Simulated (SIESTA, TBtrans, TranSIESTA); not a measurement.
# 5 layers of CaO(001) between Li(100) leads: electron transport, part 4 of 6

Wanted: T(E) and the current-voltage curve of 5 layers of CaO(001) between Li(100) leads. The current runs along the third cell vector; the first and last atoms are layers of the leads.

SIESTA 5.4.2, TranSIESTA 5.4.2 and TBtrans 5.4.2; LDA, numerical atomic orbitals (SZP), PseudoDojo norm-conserving files converted to PSML; Green functions with half-infinite leads (the session's first sound run).

So far, transmission at the Fermi level: step 4 (transmission at zero bias) 0.00118. Also open channels of the lead: step 4 1.23.

## Step 5: Self-consistent junction under bias, case first run, bias 0.1 V

This step: LDA, numerical atomic orbitals (SZP), PseudoDojo norm-conserving files converted to PSML; open system by non-equilibrium Green functions (TranSIESTA 5.4.2).

The lower lead's level is set to +0.05 eV and the upper one's to -0.05 eV. The run starts from the density of the voltage before, since a large jump in bias often fails to converge.

File DEV.fdf:

```
SystemLabel DEV
NumberOfAtoms 23
NumberOfSpecies 3
%block ChemicalSpeciesLabel
  1 3 Li
  2 8 O
  3 20 Ca
%endblock ChemicalSpeciesLabel
LatticeConstant 1.0 Ang
%block LatticeVectors
  3.440000 0.000000 0.000000
  0.000000 3.440000 0.000000
  0.000000 0.000000 34.320000
%endblock LatticeVectors
AtomicCoordinatesFormat Ang
%block AtomicCoordinatesAndAtomicSpecies
  0.000000 0.000000 0.860000 1
  1.720000 1.720000 2.580000 1
  0.000000 0.000000 4.300000 1
  1.720000 1.720000 6.020000 1
  0.000000 0.000000 7.740000 1
  1.720000 1.720000 9.460000 1
  1.720000 1.720000 11.460000 2
  0.000000 0.000000 11.460000 3
  0.000000 0.000000 13.880000 2
  1.720000 1.720000 13.880000 3
  1.720000 1.720000 16.300000 2
  0.000000 0.000000 16.300000 3
  0.000000 0.000000 18.720000 2
  1.720000 1.720000 18.720000 3
  1.720000 1.720000 21.140000 2
  0.000000 0.000000 21.140000 3
  1.720000 1.720000 23.140000 1
  0.000000 0.000000 24.860000 1
  1.720000 1.720000 26.580000 1
  0.000000 0.000000 28.300000 1
  1.720000 1.720000 30.020000 1
  0.000000 0.000000 31.740000 1
  1.720000 1.720000 33.460000 1
%endblock AtomicCoordinatesAndAtomicSpecies
XC.Functional LDA
XC.Authors PW92
PAO.BasisSize SZP
PAO.EnergyShift 0.01 Ry
PAO.SplitNorm 0.15
Mesh.Cutoff 300 Ry
ElectronicTemperature 300 K
Spin non-polarized
MaxSCFIterations 120
SCF.MustConverge true
SCF.DM.Tolerance 0.002
SCF.H.Tolerance 0.03 eV
TS.SCF.DM.Tolerance 0.0001
TS.SCF.H.Tolerance 3.675e-04 Ry
SCF.Mixer.Method Pulay
SCF.Mixer.Weight 0.05
SCF.Mixer.History 4
WriteMullikenPop 1
PAO.Polarization.NonPerturbative true
%block kgrid.MonkhorstPack
  8 0 0 0.0
  0 8 0 0.0
  0 0 2 0.0
%endblock kgrid.MonkhorstPack
%block TS.Elecs
  Left
  Right
%endblock TS.Elecs
%block TS.Elec.Left
  HS ELEC.TSHS
  DM-init bulk
  chemical-potential Left
  semi-inf-direction -A3
  electrode-position 1
  bulk true
  Eta 0.0001 eV
  Out-of-core true
  tbt.Out-of-core false
%endblock TS.Elec.Left
%block TS.Elec.Right
  HS ELEC.TSHS
  DM-init bulk
  chemical-potential Right
  semi-inf-direction +A3
  electrode-position end -1
  bulk true
  Eta 0.0001 eV
  Out-of-core true
  tbt.Out-of-core false
%endblock TS.Elec.Right
%block TS.ChemPots
  Left
  Right
%endblock TS.ChemPots
%block TS.ChemPot.Left
  mu V/2
  contour.eq
    begin
      C-Left
      T-Left
    end
%endblock TS.ChemPot.Left
%block TS.Contour.C-Left
  part circle
  from -70.0 eV + V/2 to -10 kT + V/2
  points 40
  method g-legendre
%endblock TS.Contour.C-Left
%block TS.Contour.T-Left
  part tail
  from prev to inf
  points 10
  method g-fermi
%endblock TS.Contour.T-Left
%block TS.ChemPot.Right
  mu -V/2
  contour.eq
    begin
      C-Right
      T-Right
    end
%endblock TS.ChemPot.Right
%block TS.Contour.C-Right
  part circle
  from -70.0 eV - V/2 to -10 kT - V/2
  points 40
  method g-legendre
%endblock TS.Contour.C-Right
%block TS.Contour.T-Right
  part tail
  from prev to inf
  points 10
  method g-fermi
%endblock TS.Contour.T-Right
TS.Elecs.Neglect.Principal true
TS.Contours.Eq.Pole 2.5 eV
%block TS.Contours.nEq
  neq
%endblock TS.Contours.nEq
%block TS.Contour.nEq.neq
  part line
  from -|V|/2 - 5 kT to |V|/2 + 5 kT
  delta 0.02 eV
  method mid-rule
%endblock TS.Contour.nEq.neq
Diag.ParallelOverK true
SaveElectrostaticPotential true
DM.UseSaveDM true
SolutionMethod transiesta
TS.Voltage 0.1 eV
TS.SCF.dQ.Converge false
TS.Contours.nEq.Eta 0.005 eV
```

Launch:

```console
$ OMP_NUM_THREADS=1 mpirun -n 4 siesta DEV.fdf > main.scf0.1.out
```

Output:

```text
[set-up: chosen lines alone; mixer, timer, moment and ruler lines and repeats of a warning are left out throughout]
                           *  WELCOME TO SIESTA  *
reinit: Reading from file DEV.fdf
reinit: System Label: DEV
Semicore shell(s) with  2 electrons included in the valence for Li
Semicore shell(s) with  8 electrons included in the valence for Ca
# WARNING: This information might be incomplete!
siesta: System type = bulk
initatomlists: Number of atoms, orbitals, and projectors:     23   150   259
redata: Spin configuration                          = none
redata: Mesh Cutoff                                 =   300.0000 Ry
redata: Max. number of SCF Iter                     =      120
Total number of electrons:   119.000000
siesta: k-grid: Number of k-points = 77
Electrode: Left has very few k-points in the semi-infinite direction, at least 20 is recommended.
ts: Voltage                                         =    0.1000 Volts
ts: Electronic temperature                          =  300.000000 K
ts: Solution method                                 =    BTD
ts:           >> Electrodes <<
ts: >> Left
ts:   Semi-infinite direction for electrode         = negative wrt. E3
ts:   Chemical shift                                =    0.050000 eV
ts:   Electronic temperature                        =  300.000000 K
ts:   Bulk H, S in electrode region                 =    T
ts: >> Right
ts:   Semi-infinite direction for electrode         = positive wrt. E3
ts:   Chemical shift                                =   -0.050000 eV
ts:   Electronic temperature                        =  300.000000 K
ts:   Bulk H, S in electrode region                 =    T
ts:            >> Residual contour <<
ts:    Number of poles                              =   16
ts:    Number of poles                              =   16
ts:          >> Equilibrium contour <<
ts:         >> non-Equilibrium contour <<
 Left principal cell is extending out with 64 elements:
    Atom 4 connects with atom 1
    Orbital 19 connects with orbital 4
    Hamiltonian value: |H(19,1964)|@R=2 =  0.282E-02 eV
    Overlap          :  S(19,1964)|@R=2 = -0.951E-05
 Right principal cell is extending out with 64 elements:
    Atom 1 connects with atom 4
    Orbital 4 connects with orbital 19
    Hamiltonian value: |H(4,2959)|@R=-2 =  0.282E-02 eV
    Overlap          :  S(4,2959)|@R=-2 = -0.951E-05
Attempting to read DM, EDM from TSDE file... Succeeded...
                     *  WELCOME TO TRANSIESTA  *
InitMesh: MESH = 36 x 36 x 360 = 466560
InitMesh: Mesh cutoff (required, used) =   300.000   302.684 Ry
[...]
transiesta: Charge distribution, target =    119.00000
Total charge                  [Q]  :    119.00245
Device                        [D]  :     94.47311
Left                          [E1] :    11.41047
Left                 / device [C1] :     0.52036
Right                         [E2] :    11.41047
Right                / device [C2] :     0.59851
Other                         [O]  :      0.58953
Excess charge                [dQ]  :  2.45182E-03
ts-q:         D        E1        C1        E2        C2         dQ
ts-q:    94.449    11.410     0.552    11.410     0.562 -0.258E-01
[...]
iscf     Eharris(eV)        E_KS(eV)     FreeEng(eV)     dDmax    Ef(eV) dHmax(eV)
ts-scf:    1   -10155.984759   -10157.438750   -10157.438750  0.010877 -6.253730  6.066466
ts-q:   141.638    11.410   -95.091    11.410     0.708 -0.483E+02
ts-scf:    2   118134.323198    34134.098808    34134.098808 24.193934 -6.253730**********
ts-q:    94.669    11.410     0.608    11.410     0.648  0.335E+00
ts-scf:    3   -10671.004664   -10160.990973   -10160.990973 24.186675 -6.253730  6.163516
ts-q:    94.670    11.410     0.605    11.410     0.618  0.303E+00
ts-scf:    4   -10159.456685   -10160.378435   -10160.378435  0.010805 -6.253730  6.154049
ts-q:    94.607    11.410     0.598    11.410     0.596  0.212E+00
ts-scf:    5   -10158.288464   -10159.422787   -10159.422787  0.007618 -6.253730  7.024956
ts-q:    94.621    11.410     0.602    11.410     0.598  0.232E+00
ts-scf:    6   -10159.611099   -10159.506367   -10159.506367  0.002280 -6.253730  7.424605
ts-q:    94.472    11.410     0.435    11.410     0.584 -0.989E-01
ts-scf:    7   -10153.097656   -10157.239585   -10157.239585  0.047835 -6.253730  3.263088
[... cut ...]
ts-q:    94.469    11.410     0.521    11.410     0.597 -0.252E-02
ts-scf:   23   -10158.162797   -10158.171960   -10158.171960  0.000108 -6.253730  0.056594
ts-q:    94.469    11.410     0.521    11.410     0.597 -0.210E-02
ts-scf:   24   -10158.179587   -10158.175611   -10158.175611  0.000036 -6.253730  0.056346
ts-q:    94.466    11.410     0.519    11.410     0.597 -0.717E-02
ts-scf:   25   -10158.066247   -10158.122832   -10158.122832  0.000456 -6.253730  0.140005
ts-q:    94.467    11.410     0.519    11.410     0.598 -0.540E-02
ts-scf:   26   -10158.179841   -10158.150709   -10158.150709  0.000536 -6.253730  0.133059
ts-q:    94.473    11.410     0.523    11.410     0.598  0.494E-02
[... further lines left out ...]
ts-q:    94.473    11.410     0.520    11.410     0.598  0.183E-02
ts-scf:   44   -10158.257963   -10158.258432   -10158.258432  0.000009 -6.253730  0.014831
ts-q:    94.473    11.410     0.520    11.410     0.598  0.178E-02
ts-scf:   45   -10158.257012   -10158.257742   -10158.257742  0.000009 -6.253730  0.014940
ts-q:    94.473    11.410     0.520    11.410     0.598  0.181E-02
ts-scf:   46   -10158.257077   -10158.257396   -10158.257396  0.000035 -6.253730  0.016135
ts-q:    94.473    11.410     0.520    11.410     0.598  0.152E-02
ts-scf:   47   -10158.253405   -10158.255507   -10158.255507  0.000071 -6.253730  0.014558
ts-q:    94.473    11.410     0.520    11.410     0.598  0.200E-02
ts-scf:   48   -10158.268225   -10158.261693   -10158.261693  0.000065 -6.253730  0.006241
ts-q:    94.473    11.410     0.520    11.410     0.598  0.208E-02
ts-scf:   49   -10158.264400   -10158.263016   -10158.263016  0.000108 -6.253730  0.006172
ts-q:    94.473    11.410     0.520    11.410     0.598  0.200E-02
ts-scf:   50   -10158.259557   -10158.261315   -10158.261315  0.000074 -6.253730  0.005800
ts-q:    94.473    11.410     0.520    11.410     0.598  0.209E-02
ts-scf:   51   -10158.266467   -10158.263860   -10158.263860  0.000119 -6.253730  0.005389
ts-q:    94.473    11.410     0.520    11.410     0.598  0.238E-02
ts-scf:   52   -10158.271825   -10158.267738   -10158.267738  0.000061 -6.253730  0.006742
ts-q:    94.473    11.410     0.520    11.410     0.598  0.210E-02
ts-scf:   53   -10158.261743   -10158.264843   -10158.264843  0.000037 -6.253730  0.006430
ts-q:    94.473    11.410     0.520    11.410     0.598  0.224E-02
ts-scf:   54   -10158.268894   -10158.266811   -10158.266811  0.000139 -6.253730  0.005058
ts-q:    94.473    11.410     0.520    11.410     0.598  0.199E-02
ts-scf:   55   -10158.260036   -10158.263521   -10158.263521  0.000079 -6.253730  0.001453
SCF Convergence by DM+H criterion
max |DM_out - DM_in|         :     0.0000790405
max |H_out - H_in|      (eV) :     0.0014530635
     Q(TS) - Q(dev)          :     0.0019869225
SCF cycle converged after 55 iterations
[...]
siesta: E_KS(eV) =           -10024.4079
[...]
Max    0.666710    constrained
[...]
Max    0.666710    constrained
[...]
transiesta: Charge distribution, target =    119.00000
Total charge                  [Q]  :    119.00199
Device                        [D]  :     94.47311
Left                          [E1] :    11.41047
Left                 / device [C1] :     0.52009
Right                         [E2] :    11.41047
Right                / device [C2] :     0.59831
Other                         [O]  :      0.58953
Excess charge                [dQ]  :  1.98692E-03
[...]
siesta: Final energy (eV):
siesta:  Band Struct. =   -3401.899552
siesta:       Kinetic =    5198.709027
siesta:       Hartree =   34298.136863
siesta:         Edftu =       0.000000
siesta:       Eso     =       0.000000
siesta:    Ext. field =       0.000000
siesta:         Exch. =   -1904.528534
siesta:         Corr. =    -216.307739
siesta:     Bulk bias =       0.000000
siesta:   Exch.-corr. =   -2120.836274
siesta:  Ion-electron =  -74873.032706
siesta:       Ion-ion =   27472.615186
siesta:       Ekinion =       0.000000
siesta: D3 dispersion =       0.000000
siesta:         Total =  -10024.407904
ts:         E-dN  =      -0.162097
ts:     Band Stru =   -2509.357586
ts:       Kinetic =    4073.696616
ts:      Ion-elec =  -73881.875912
ts:         Total =  -10158.263521
siesta:         Fermi =      -6.253730
siesta: Atomic forces (eV/Ang):
siesta:      1   -0.000000    0.000000   -0.018001
siesta:      2    0.000000   -0.000001    0.020534
siesta:      3    0.000000   -0.000000   -0.024478
siesta:      4    0.000001   -0.000001   -0.049573
siesta:      5   -0.000000   -0.000000    0.021034
siesta:      6    0.000003   -0.000005    0.179937
siesta:      7   -0.000007    0.000011   -0.214228
siesta:      8    0.000003   -0.000001   -0.666710
siesta:      9    0.000000    0.000002   -0.005608
siesta:     10    0.000002   -0.000010   -0.083148
siesta:     11   -0.000000   -0.000000    0.017204
siesta:     12   -0.000000    0.000004   -0.015920
siesta:     13   -0.000001    0.000000    0.034779
siesta:     14   -0.000000    0.000003    0.052763
siesta:     15    0.000001   -0.000001    0.243504
siesta:     16   -0.000001   -0.000002    0.641697
siesta:     17   -0.000000   -0.000001   -0.186402
siesta:     18    0.000001    0.000000    0.064505
siesta:     19    0.000000    0.000000    0.017532
siesta:     20   -0.000001    0.000001   -0.022204
siesta:     21   -0.000000    0.000001    0.000279
siesta:     22   -0.000000    0.000000    0.000477
siesta:     23    0.000000   -0.000000   -0.007877
siesta: ----------------------------------------
siesta:    Tot   -0.000000    0.000000    0.000093
[...]
WARNING: BASIS_ENTHALPY and BASIS_HARRIS_ENTHALPY files are deprecated. They will be removed in future releases.
[...]
Mulliken Atomic Populations:
Atom #   charge [q] valence [e]  Species
     1     0.000229    2.999771  Li
     2    -0.002516    3.002516  Li
     3     0.007167    2.992833  Li
     4     0.029839    2.970161  Li
     5     0.015350    2.984650  Li
     6    -0.107433    3.107433  Li
     7    -0.614543    6.614543  O
     8     0.709101    9.290899  Ca
     9    -0.635381    6.635381  O
    10     0.616044    9.383956  Ca
    11    -0.631784    6.631784  O
    12     0.592549    9.407451  Ca
    13    -0.635436    6.635436  O
    14     0.615974    9.384026  Ca
    15    -0.614513    6.614513  O
    16     0.709135    9.290865  Ca
    17    -0.107209    3.107209  Li
    18     0.004720    2.995280  Li
    19     0.051111    2.948889  Li
    20    -0.001809    3.001809  Li
    21    -0.001845    3.001845  Li
    22    -0.000609    3.000609  Li
    23    -0.000127    3.000127  Li
--------------------
 Total    -0.001987
[...]
Job completed
Job completed
```

The job ended after 3.3 min (4 MPI ranks of Arm Neoverse V1, shared host; peak memory 0.91 GiB).

This step gave:

```
excess charge of the open region : 0.00199 e
```

Electrostatic, planar mean. Table of potential energy less that at 0 V, bias 0.1 V by z:

```csv
z (Å),"potential energy less that at 0 V, bias 0.1 V (eV)"
0,0.0500
1,0.0502
2,0.0504
3,0.0506
4,0.0508
5,0.0511
6,0.0510
7,0.0503
8,0.0503
9,0.0522
10,0.0490
11,0.0424
12,0.0370
13,0.0270
14,0.0196
15,0.0111
16,0.00176
17,-0.00534
18,-0.0161
19,-0.0229
20,-0.0318
21,-0.0397
22,-0.0450
23,-0.0515
24,-0.0517
25,-0.0506
26,-0.0513
27,-0.0511
28,-0.0506
29,-0.0507
30,-0.0507
31,-0.0507
32,-0.0506
33,-0.0505
34,-0.0503
```

The open region is not held to a fixed charge; it ends 0.0020 electron over neutrality, which is small. Between means over 1.5 Å inside either lead (below z = 9.5 and above 24.9 Å) the potential energy changes by 103 % of the bias.

## Step 6: Transmission and current under bias, case first run, bias 0.1 V

This step: LDA, numerical atomic orbitals (SZP), PseudoDojo norm-conserving files converted to PSML; open system by non-equilibrium Green functions (TBtrans 5.4.2).

The transmission is formed anew from the Hamiltonian under bias, and the current is its integral weighted by the difference of the leads' Fermi functions.

File TBT.fdf:

```
TS.Voltage 0.1 eV
%block TBT.k
  14 0 0 0.0
  0 14 0 0.0
  0 0 1 0.0
%endblock TBT.k
%block TBT.Contour.line
  from -1.02 eV to 1.02 eV
  delta 0.04 eV
  method mid-rule
%endblock TBT.Contour.line
TBT.T.Bulk true
TBT.DOS.Gf true
TBT.T.Eig 0
TBT.Elecs.Eta 0.0001 eV
%include DEV.fdf
```

Launch:

```console
$ OMP_NUM_THREADS=1 mpirun -n 4 tbtrans TBT.fdf > main.tbt0.1.out
```

Output:

```text
[set-up: chosen lines alone; mixer, timer, moment and ruler lines and repeats of a warning are left out throughout]
                           *  WELCOME TO TBtrans  *
reinit: Reading from file TBT.fdf
reinit: System Label: DEV
tbt: Number of transport k-points = 100
tbt: Electronic temperature (reference)             =  300.0000 K
tbt: Voltage                                        =    0.1000 Volts
tbt:           >> Electrodes <<
tbt: >> Left
tbt:   Chemical shift                               =    0.050000 eV
tbt:   Electronic temperature                       =  300.000000 K
tbt:   Electrode self-energy imaginary Eta          =  0.1000E-03 eV
tbt: >> Right
tbt:   Chemical shift                               =   -0.050000 eV
tbt:   Electronic temperature                       =  300.000000 K
tbt:   Electrode self-energy imaginary Eta          =  0.1000E-03 eV
ts:              >> TBtrans contour <<
 Left principal cell is extending out with 64 elements:
    Atom 4 connects with atom 1
    Orbital 19 connects with orbital 4
    Hamiltonian value: |H(19,1964)|@R=2 =  0.282E-02 eV
    Overlap          :  S(19,1964)|@R=2 = -0.951E-05
 Right principal cell is extending out with 64 elements:
    Atom 1 connects with atom 4
    Orbital 4 connects with orbital 19
    Hamiltonian value: |H(4,2959)|@R=-2 =  0.282E-02 eV
    Overlap          :  S(4,2959)|@R=-2 = -0.951E-05
Region (15): [A]-device
  [ 5 -- 19 ]
  [ 1 -- 4 ]
  [ 20 -- 23 ]
  [ 16 -- 19 ]
Region (3): [TRI] device region
tbt: [memory] sum of electrode and sparse: 2.169 MB
tbt: Estimated file size of DEV.TBT.nc: 2.984 MB
[...]
Currents (ensure entire Fermi function window):
Left -> Right, V [V] / I [A]: 0.100000     V / 0.463826E-08 A
Left -> Right, V [V] / P [W]: 0.100000     V / -.196149E-09 W
```

Run time: 5.7 s. Hardware: 4 MPI ranks; peak memory 0.17 GiB.

Numbers from this step:

```yaml
transmission_at_the_fermi_level: 0.001180
current: 9.28e-9 A, both spins
```

One spin; bias 0.1 V. The transmission by energy, zero at the mean Fermi level:

```csv
energy (eV),transmission
-1.000,3.1e-4
-0.960,3.2e-4
-0.880,3.3e-4
-0.840,3.4e-4
-0.800,3.5e-4
-0.720,3.8e-4
-0.680,3.9e-4
-0.640,4.1e-4
-0.560,4.4e-4
-0.520,4.6e-4
-0.440,5.1e-4
-0.400,5.4e-4
-0.360,5.8e-4
-0.280,6.6e-4
-0.240,7.1e-4
-0.200,7.6e-4
-0.120,8.9e-4
-0.080,9.8e-4
-0.040,0.00107
0.000,0.00118
0.040,0.00131
0.080,0.00146
0.120,0.00163
0.200,0.00209
0.240,0.00238
0.280,0.00274
0.360,0.00371
0.400,0.00437
0.440,0.00518
0.520,0.00742
0.560,0.00894
0.640,0.0130
0.680,0.0156
0.720,0.0187
0.800,0.0259
0.840,0.0300
0.880,0.0341
0.960,0.0413
1.000,0.0442
```

The current is 9.28 nA for both spins, so I/V is 0.00120 G0. TBtrans prints one spin, half of that. By hand: Landauer's sum over the window from -0.05 to 0.05 eV: T at five even points is 0.00105, 0.00111, 0.00118, 0.00126, 0.00134, Simpson's rule gives a mean of 0.00119, and I ≈ 77.48 µS × 0.00119 × 0.1 V = 9.19 nA, with sharp Fermi edges.

## Step 7: The open system under bias, case first run, bias 0.2 V

This step: LDA, numerical atomic orbitals (SZP), PseudoDojo norm-conserving files converted to PSML; open system by non-equilibrium Green functions (TranSIESTA 5.4.2).

The bias moves on to 0.2 V from the last converged density.

DEV.fdf: that of step 5 with these lines changed.

```diff
@@ -149,3 +149,3 @@
 SolutionMethod transiesta
-TS.Voltage 0.1 eV
+TS.Voltage 0.2 eV
 TS.SCF.dQ.Converge false
```

Launch:

```console
$ OMP_NUM_THREADS=1 mpirun -n 4 siesta DEV.fdf > main.scf0.2.out
```

Output:

```text
[...]
initatomlists: Number of atoms, orbitals, and projectors:     23   150   259
siesta: k-grid: Number of k-points = 77
ts: Voltage                                         =    0.2000 Volts
Attempting to read DM, EDM from TSDE file... Succeeded...
InitMesh: MESH = 36 x 36 x 360 = 466560
[...]
iscf     Eharris(eV)        E_KS(eV)     FreeEng(eV)     dDmax    Ef(eV) dHmax(eV)
[...]
ts-scf:   44   -10158.278488   -10158.261957   -10158.261957  0.000295 -6.253730  0.008274
ts-q:    94.473    11.410     0.520    11.410     0.598  0.144E-02
[...]
ts-scf:   46   -10158.261495   -10158.258303   -10158.258303  0.000060 -6.253730  0.005794
ts-q:    94.473    11.410     0.520    11.410     0.598  0.180E-02
ts-scf:   47   -10158.262878   -10158.260534   -10158.260534  0.000045 -6.253730  0.002374
[...]
SCF Convergence by DM+H criterion
max |DM_out - DM_in|         :     0.0000447023
max |H_out - H_in|      (eV) :     0.0023736388
     Q(TS) - Q(dev)          :     0.0018037227
SCF cycle converged after 47 iterations
Total charge                  [Q]  :    119.00180
Excess charge                [dQ]  :  1.80372E-03
siesta:         Total =  -10024.404916
siesta:         Fermi =      -6.253730
Job completed
```

Run time: 2.8 min. Hardware: 4 MPI ranks; peak memory 0.91 GiB.

Electrostatic, planar mean. Table of potential energy less that at 0 V, bias 0.2 V by z:

```csv
z (Å),"potential energy less that at 0 V, bias 0.2 V (eV)"
0,0.1000
1,0.1000
2,0.0999
3,0.0998
4,0.0996
5,0.0998
6,0.101
7,0.101
8,0.101
9,0.103
10,0.0969
11,0.0843
12,0.0739
13,0.0545
14,0.0405
15,0.0241
16,0.00553
17,-0.00837
18,-0.0299
19,-0.0439
20,-0.0618
21,-0.0782
22,-0.0891
23,-0.102
24,-0.102
25,-0.0996
26,-0.101
27,-0.101
28,-0.101
29,-0.101
30,-0.101
31,-0.101
32,-0.101
33,-0.101
34,-0.101
```

The open region is not held to a fixed charge; it ends 0.0018 electron over neutrality, which is small. Between means over 1.5 Å inside either lead (below z = 9.5 and above 24.9 Å) the potential energy changes by 101 % of the bias.

(Continued in part 5 of 6.)

[Logs are printed without paths, hosts, clocks, repeated set-up lines and the standing remarks that a program may print on its own settings, such as how far it seeks lower states.]

[Hosts, paths, dates, database ids (printed as entryN), source tags and the programs' standing remarks are cut or masked in the printed files.]

[The hand estimate by Mott's formula is printed only where it lies within 25 % of the full integral.]
